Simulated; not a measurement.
## LiY (built on the sites of a database entry of LiIn), mode at q = (0, -0.5, -0.5) of 60.6i cm⁻¹, pattern of space group no. 92: energy from the parent against largest atomic shift, fitted and tested on a withheld row

System: LiY (built on the sites of a database entry of LiIn), mode at q = (0, -0.5, -0.5) of 60.6i cm⁻¹, pattern of space group no. 92, 4 Li and 4 Y in the cell. Cell as run: a = 5.224, b = 5.224, c = 7.388 Å, angles 90.0, 90.0, 90.0°, 8 atoms. From the study “What LiY (built on the sites of a database entry of LiIn) distorts into”.

Method: DFT PBEsol, scalar-relativistic, plane waves, PAW. Settings shared by all rows: cutoff 420 eV, Methfessel-Paxton occupations, smearing width 0.2 eV. Of the 6 patterns followed to their end from this parent, this one ends 45.1 meV/atom above the lowest, Pnma. Another end point lies within 1 meV/atom; how such a difference moves with mesh and cutoff was not tested. Each path keeps the symmetry of its pattern, so a lower phase may lie along a pattern not tried. The starting cell was built on a prototype and not taken from a measurement, so the phase need not exist.

Results; the value marked ? is withheld:

```tsv
largest atomic shift (Å)	energy from the parent (meV/atom)
0	0.00
0.04	?
0.08	-2.01
0.14	-6.01
0.22	-13.96
0.32	-24.00
0.45	-24.19
0.6	15.41
```

Q: Fit the rows given and predict the energy from the parent at largest atomic shift = 0.04 Å.

**Law.** Measured from the parent, where it is zero, the energy is expanded in even powers of the amplitude, as for a mode whose two signs are alike. In symbols, E = c2 u² + c4 u⁴ + c6 u⁶, with energy from the parent in meV/atom.

**Fit.** Least squares on 6 rows gives c2 = -349.357, c4 = 1187.07 and c6 = -271.152.

```tsv
largest atomic shift (Å)	computed	fit	computed − fit
0.08	-2.01	-2.187	0.177
0.14	-6.01	-6.393	0.383
0.22	-13.96	-14.159	0.199
0.32	-24.00	-23.618	-0.382
0.45	-24.19	-24.319	0.129
0.6	15.41	15.425	-0.015
```

The quadratic term is negative, so the parent is unstable along this mode; the fit's minimum lies at u = 0.394 Å, 26.6 meV/atom down.

**Prediction.** At largest atomic shift = 0.04 Å the law predicts -0.556 meV/atom. The computed value is -0.51 meV/atom, 0.046 above the prediction. The row lies between zero, where the law vanishes, and the first fitted row, so this is an interpolation. The miss is smaller than the rms residual of the fit, 0.252.

Wall times in the study that this comes from, which may hold more runs than are used here (LiY, cutoff 420 eV), all on 4 threads of Arm Neoverse V1, shared host:

| run | level | atoms | k-mesh | q-mesh | runs | wall time |
| --- | --- | --- | --- | --- | --- | --- |
| SCF | PBEsol | 4 | 4×4×4 | – | 1 | 1 s |
| cell relaxation | PBEsol | 4 | 10×10×10 | – | 2 | 3.1 to 7.8 s each |
| cell relaxation | PBEsol, spin-orbit | 4 | 10×10×10 | – | 1 | 11 s |
| cell relaxation | PBEsol | 4 | 12×12×12 | – | 1 | 6.1 s |
| DFPT phonons | PBEsol | 4 | 12×12×12 | – | 1 | 27 s |
| DFPT phonons | PBEsol | 4 | 12×12×12 | 4×4×4 | 1 | 14 min |
| SCF | PBEsol | 8 | 8×8×6 | – | 8 | 7 to 9.9 s each |

[Logs are printed without paths, hosts, clocks, repeated set-up lines and the standing remarks that a program may print on its own settings, such as how far it seeks lower states.]

[Hosts, paths, dates, database ids (printed as entryN), source tags and the programs' standing remarks are cut or masked in the printed files.]
